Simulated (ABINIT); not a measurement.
# KSnCl3 (Pm-3m): zone-centre phonons

Which modes does KSnCl3 (Pm-3m) have at the zone centre?

Program: ABINIT 10.8.3. Level of theory: DFT PBEsol, scalar-relativistic, plane waves, PseudoDojo norm-conserving pseudopotentials. Results are calculated unless marked as measured.

Most raw output is cut from this account.

The structure was built from a prototype and need not be the compound's stable phase.

### Step 1. Set-up

It takes space group Pm-3m (No. 221, cubic). Conventional cell: a = 5.316 Å, b = 5.316 Å, c = 5.316 Å, α = 90.00°, β = 90.00°, γ = 90.00°. Nearest to K lie 12 Cl at 3.76 Å. Sn has 6 Cl at 2.66 Å nearest. Nearest to Cl lie 2 Sn at 2.66 Å and 4 K at 3.76 Å. Farther neighbours and most contacts between anions are not listed.

### Step 2. A first look

A first run with smearing and empty bands tells whether the crystal has a gap, which decides between fixed occupations and smearing later on.

Contents of probe.abi:

```
# ground state
tolvrs 1.0d-08
prtden 1
prtwf 1

# basis, mesh and filling
ecut 33.0
ngkpt 4 4 4
nshiftk 1
shiftk 0.0 0.0 0.0
istwfk *1
occopt 7
tsmear 0.005
nband 31
nstep 100
diemac 9.0
prtebands 0
prtgsr 0
useylm 1

# cell and atoms
acell 10.04502819 10.04502819 10.04502819
rprim 
    1.0 0.0 0.0
    0.0 1.0 0.0
    0.0 0.0 1.0
ntypat 3
znucl 19 50 17
natom 5
typat 1 2 3 3 3
xred 
    0.0 0.0 0.0
    0.5 0.5 0.5
    0.5 0.5 0.0
    0.5 0.0 0.5
    0.0 0.5 0.5
pp_dirpath "./pseudo"
pseudos "K.upf, Sn.upf, Cl.upf"
```

Launch:

```sh
OMP_NUM_THREADS=1 mpirun -n 4 abinit probe.abi > probe.log
```

Wall time 46 s (4 MPI ranks of Arm Neoverse V1, shared host); 3.1 min of CPU time.

Read from the output:

- volume per atom: 30.04 Å³
- pressure: 2.949 GPa
- gap on the k-mesh: 0 eV

No gap opens on this mesh, so smearing is kept; the printed pressure holds the stress of the finite basis too.

### Step 3. Rough relaxation

The typed start is rough, so a first relaxation with smearing and loose thresholds takes it towards rest cheaply.

Contents of prerelax.abi:

```
# relaxation
ionmov 2
optcell 2
dilatmx 1.15
chkdilatmx 0
ntime 40
tolmxf 3.0d-04
tolvrs 1.0d-10
prtwf 0
prtden 0
chksymtnons 0

# basis, mesh and filling
ecut 33.0
ecutsm 3.0
ngkpt 4 4 4
nshiftk 1
shiftk 0.0 0.0 0.0
istwfk *1
occopt 7
tsmear 0.005
nband 31
nstep 100
diemac 1000000.0
prtebands 0
prtgsr 0
useylm 1

# cell and atoms
acell 10.04502819 10.04502819 10.04502819
rprim 
    1.0 0.0 0.0
    0.0 1.0 0.0
    0.0 0.0 1.0
ntypat 3
znucl 19 50 17
natom 5
typat 1 2 3 3 3
xred 
    0.0 0.0 0.0
    0.5 0.5 0.5
    0.5 0.5 0.0
    0.5 0.0 0.5
    0.0 0.5 0.5
pp_dirpath "./pseudo"
pseudos "K.upf, Sn.upf, Cl.upf"
```

Launch:

```sh
OMP_NUM_THREADS=1 mpirun -n 4 abinit prerelax.abi > prerelax.log
```

Wall time 4.7 min (4 MPI ranks).

The steps of the relaxation:

| step | energy less that of the first step (eV) | largest force (eV/Å) | volume (Å³) |
| --- | --- | --- | --- |
| 1 | 0.0000 | 0.0000 | 150.20 |
| 2 | -0.0258 | 0.0000 | 151.62 |
| 3 | -0.1448 | 0.0000 | 164.87 |
| 4 | -0.1460 | 0.0000 | 166.34 |

| conventional cell, symmetrised | before | after | change |
| --- | --- | --- | --- |
| a (Å) | 5.316 | 5.500 | +3.5 % |
| b (Å) | 5.316 | 5.500 | +3.5 % |
| c (Å) | 5.316 | 5.500 | +3.5 % |
| volume (Å³/atom) | 30.04 | 33.27 | +10.7 % |

This step gave:

```
volume per atom   : 33.27 Å³
pressure          : 0.01369 GPa
gap on the k-mesh : 0.5570 eV
```

The volume changes by +10.7 % in this run and stands +10.7 % from the first cell.

### Step 4. Relaxing the cell and atoms

The harmonic expansion needs vanishing forces, and a free crystal bears no stress, so cell and atoms are brought to rest. Stress is more sensitive to the basis than forces are: the last 3 Ha under the cutoff are smoothed with ecutsm, and the cutoff is raised above that of the later runs.

Contents of relax.abi:

```
# relaxation
ionmov 2
optcell 2
dilatmx 1.08
ntime 40
tolmxf 1.0d-05
tolvrs 1.0d-14
prtwf 0
prtden 0
chksymtnons 0

# basis, mesh and filling
ecut 41.0
ecutsm 3.0
ngkpt 4 4 4
nshiftk 1
shiftk 0.0 0.0 0.0
istwfk *1
occopt 7
tsmear 0.01
nband 31
nstep 100
diemac 1000000.0
prtebands 0
prtgsr 0
useylm 1

# cell and atoms
acell 10.39269524 10.39269524 10.39269524
rprim 
    1.0 0.0 0.0
    0.0 1.0 0.0
    0.0 0.0 1.0
ntypat 3
znucl 19 50 17
natom 5
typat 1 2 3 3 3
xred 
    0.0 0.0 0.0
    0.5 0.5 0.5
    0.5 0.5 0.0
    0.5 0.0 0.5
    0.0 0.5 0.5
pp_dirpath "./pseudo"
pseudos "K.upf, Sn.upf, Cl.upf"
```

Launch:

```sh
OMP_NUM_THREADS=1 mpirun -n 4 abinit relax.abi > relax.log
```

The job ended after 5.2 min (4 MPI ranks).

Little changed from the start: no atom moved by 0.005 Å and no cell edge by 0.1 %.

Numbers from this step:

```yaml
volume_per_atom: 33.26 Å³
pressure: 1.40e-6 GPa
gap_on_the_k_mesh: 0.5559 eV
```

The volume changes by -0.0 % in this run and stands +10.7 % from the first cell.

### Step 5. Self-consistent run for the response

The response is built on these wavefunctions, so the potential is converged far more tightly than an energy would need. Smearing stays on, as the first look found no gap above 0.3 eV.

Contents of gs.abi:

```
# ground state
tolvrs 1.0d-16
prtden 1
prtwf 1

# basis, mesh and filling
ecut 33.0
ngkpt 4 4 4
nshiftk 1
shiftk 0.0 0.0 0.0
istwfk *1
occopt 7
tsmear 0.01
nband 31
nstep 100
diemac 1000000.0
prtebands 0
prtgsr 0
useylm 1

# cell and atoms
acell 10.39174378 10.39174378 10.39174378
rprim 
    1.0 0.0 0.0
    0.0 1.0 0.0
    0.0 0.0 1.0
ntypat 3
znucl 19 50 17
natom 5
typat 1 2 3 3 3
xred 
    0.0 0.0 0.0
    0.5 0.5 0.5
    0.5 0.5 0.0
    0.5 0.0 0.5
    0.0 0.5 0.5
pp_dirpath "./pseudo"
pseudos "K.upf, Sn.upf, Cl.upf"
```

Launch:

```sh
OMP_NUM_THREADS=1 mpirun -n 4 abinit gs.abi > gs.log
```

Wall time 72 s (4 MPI ranks).

This step gave:

```yaml
pressure: -0.1218 GPa
```

The cell stands at -0.12 GPa: the relaxation ran with a smoothed and higher cutoff, and the difference is a stress of the finite basis.

### Step 6. Zone-centre response

At q = 0 one unit cell holds all displacements. The response is solved for single atoms along the cell's directions, and symmetry skips those that follow from others. The crystal is treated as a metal, which screens a static field, so no field response is asked.

Contents of dfpt_gamma.abi:

```

# common to the responses
getwfk_filepath "gso_WFK"
kptopt 2
nqpt 1
qpt 0.0 0.0 0.0
asr 0
chneut 0

# displacements
rfphon 1
rfatpol 1 5
rfdir 1 1 1
tolvrs 1.0d-10
prtwf 0

# basis, mesh and filling
ecut 33.0
ngkpt 4 4 4
nshiftk 1
shiftk 0.0 0.0 0.0
istwfk *1
occopt 7
tsmear 0.01
nband 31
nstep 100
diemac 1000000.0
prtebands 0
prtgsr 0
useylm 1

# cell and atoms
acell 10.39174378 10.39174378 10.39174378
rprim 
    1.0 0.0 0.0
    0.0 1.0 0.0
    0.0 0.0 1.0
ntypat 3
znucl 19 50 17
natom 5
typat 1 2 3 3 3
xred 
    0.0 0.0 0.0
    0.5 0.5 0.5
    0.5 0.5 0.0
    0.5 0.0 0.5
    0.0 0.5 0.5
pp_dirpath "./pseudo"
pseudos "K.upf, Sn.upf, Cl.upf"
```

Launch:

```sh
OMP_NUM_THREADS=1 mpirun -n 4 abinit dfpt_gamma.abi > dfpt_gamma.log
```

Elapsed: 6.7 min, on 4 MPI ranks; 27 min of CPU time.

Read from the output:

| Item | Value |
| --- | --- |
| largest acoustic frequency at the zone centre before the sum rule | -3.01 cm⁻¹ |
| highest optical zone-centre mode (no LO-TO term) | 83.67 cm⁻¹ |
| lowest optical zone-centre mode | -72.63 cm⁻¹ |

The acoustic modes at Γ come out as far as 3.0 cm⁻¹ from zero, where they should vanish, a small numerical error. The lowest optical mode is imaginary, 73i cm⁻¹, an instability at this level and on this k mesh.

### Step 7. Zone-centre analysis

anaddb reads the merged derivatives and imposes the acoustic sum rule.

Contents of anaddb.abi:

```
ddb_filepath "gamma_DDB"
output_file "anaddb.abo"
outdata_prefix "anaddb"
asr 1
chneut 1
enunit 2
eivec 1
nph1l 1
qph1l 0.0 0.0 0.0 1.0
```

Contents of mrgddb.in:

```
gamma_DDB
merged
2
dfpt_gammao_DDB
gso_DDB
```

Launch:

```sh
mrgddb < mrgddb.in > mrgddb.log
OMP_NUM_THREADS=1 anaddb anaddb.abi > anaddb.log
```

It took 0.52 s on 1 thread.

Numbers from this step:

* highest optical zone-centre mode (no LO-TO term): 83.61 cm⁻¹
* lowest optical zone-centre mode: -72.42 cm⁻¹

No LO-TO term; unit eigenvectors of the mass-weighted matrix, from anaddb's displacements. Modes at Γ, with each element's share of the kinetic energy (negative means imaginary):

| mode | frequency (cm⁻¹) | symmetry | K % | Sn % | Cl % |
| --- | --- | --- | --- | --- | --- |
| 1 | -72.4 | T1u | 44 | 0 | 56 |
| 2 | -72.4 | T1u | 44 | 0 | 56 |
| 3 | -72.4 | T1u | 44 | 0 | 56 |
| 4 | -33.7 | T2u | 0 | 0 | 100 |
| 5 | -33.7 | T2u | 0 | 0 | 100 |
| 6 | -33.7 | T2u | 0 | 0 | 100 |
| 7 | 0.0 | acoustic | 15 | 45 | 40 |
| 8 | 0.0 | acoustic | 15 | 45 | 40 |
| 9 | 0.0 | acoustic | 15 | 45 | 40 |
| 10 | 20.7 | T1u | 39 | 5 | 56 |
| 11 | 20.7 | T1u | 39 | 5 | 56 |
| 12 | 20.7 | T1u | 39 | 5 | 56 |
| 13 | 83.6 | T1u | 2 | 50 | 48 |
| 14 | 83.6 | T1u | 2 | 50 | 48 |
| 15 | 83.6 | T1u | 2 | 50 | 48 |

Displacements in mode 3 (-72.4 cm⁻¹), the largest set to 1:
```
K1   1.00  0.00  0.00
Sn2 -0.01  0.00  0.00
Cl3 -0.77  0.00  0.00
Cl4 -0.77  0.00  0.00
Cl5  0.47  0.00  0.00
```

Displacements in mode 6 (-33.7 cm⁻¹), the largest set to 1:
```
K1   0.00  0.00  0.00
Sn2  0.00  0.00  0.00
Cl3  1.00  0.00  0.00
Cl4 -1.00  0.00  0.00
Cl5  0.00  0.00  0.00
```

The rule also moves an optical mode by 0.6 cm⁻¹.

### Step 8. Sum rules set otherwise (asr 0)

Without the rule the raw error of the acoustic modes shows.

Changes to anaddb.abi since step 7:

```diff
@@ -3,4 +3,4 @@
 outdata_prefix "anaddb"
-asr 1
-chneut 1
+asr 0
+chneut 0
 enunit 2
```

mrgddb.in is that of step 7.

The job ended after 0.51 s (1 thread).

This step gave:

```
highest optical zone-centre mode (no LO-TO term) : 83.67 cm⁻¹
lowest optical zone-centre mode                  : -72.63 cm⁻¹
```

Zone-centre frequencies as printed; negative means imaginary. Modes:

| mode | frequency (cm⁻¹) |
| --- | --- |
| 1 | -72.63 |
| 2 | -72.63 |
| 3 | -72.63 |
| 4 | -34.31 |
| 5 | -34.31 |
| 6 | -34.31 |
| 7 | -3.01 |
| 8 | -3.01 |
| 9 | -3.01 |
| 10 | 20.83 |
| 11 | 20.83 |
| 12 | 20.83 |
| 13 | 83.67 |
| 14 | 83.67 |
| 15 | 83.67 |

### Step 9. Outcome

```yaml
space_group_after_relaxation: Pm-3m
volume_per_atom: 33.3 Å³
gap_on_the_k_mesh: 0.556 eV
highest_optical_zone_centre_mode_no_lo_to_term: 83.6 cm⁻¹
lowest_optical_zone_centre_mode: -72.4 cm⁻¹
imaginary_optical_modes_at_the_zone_centre_no_q_mesh_in_this_session: yes
```

In words: At the PBEsol level the optical modes of KSnCl3 (Pm-3m) at the zone centre run from 72i to 84 cm⁻¹, so the structure is a saddle point, with 6 modes beyond 10i cm⁻¹ there. A gap of 0.56 eV stands on the final mesh although smearing was kept, so ε∞, Born charges and the LO-TO term are missing. These are harmonic frequencies at zero temperature: anharmonic shifts and linewidths and thermal expansion are left out. In a metal the frequencies hang on the k mesh and the smearing, most of all near Kohn anomalies. The structure is a hypothetical one, built on a prototype.

[Host names and launcher messages were left out of these logs when they were recorded.]

[Logs are printed without paths, hosts, clocks, repeated set-up lines and the standing remarks that a program may print on its own settings, such as how far it seeks lower states.]

[Hosts, paths, dates, database ids (printed as entryN), source tags and the programs' standing remarks are cut or masked in the printed files.]
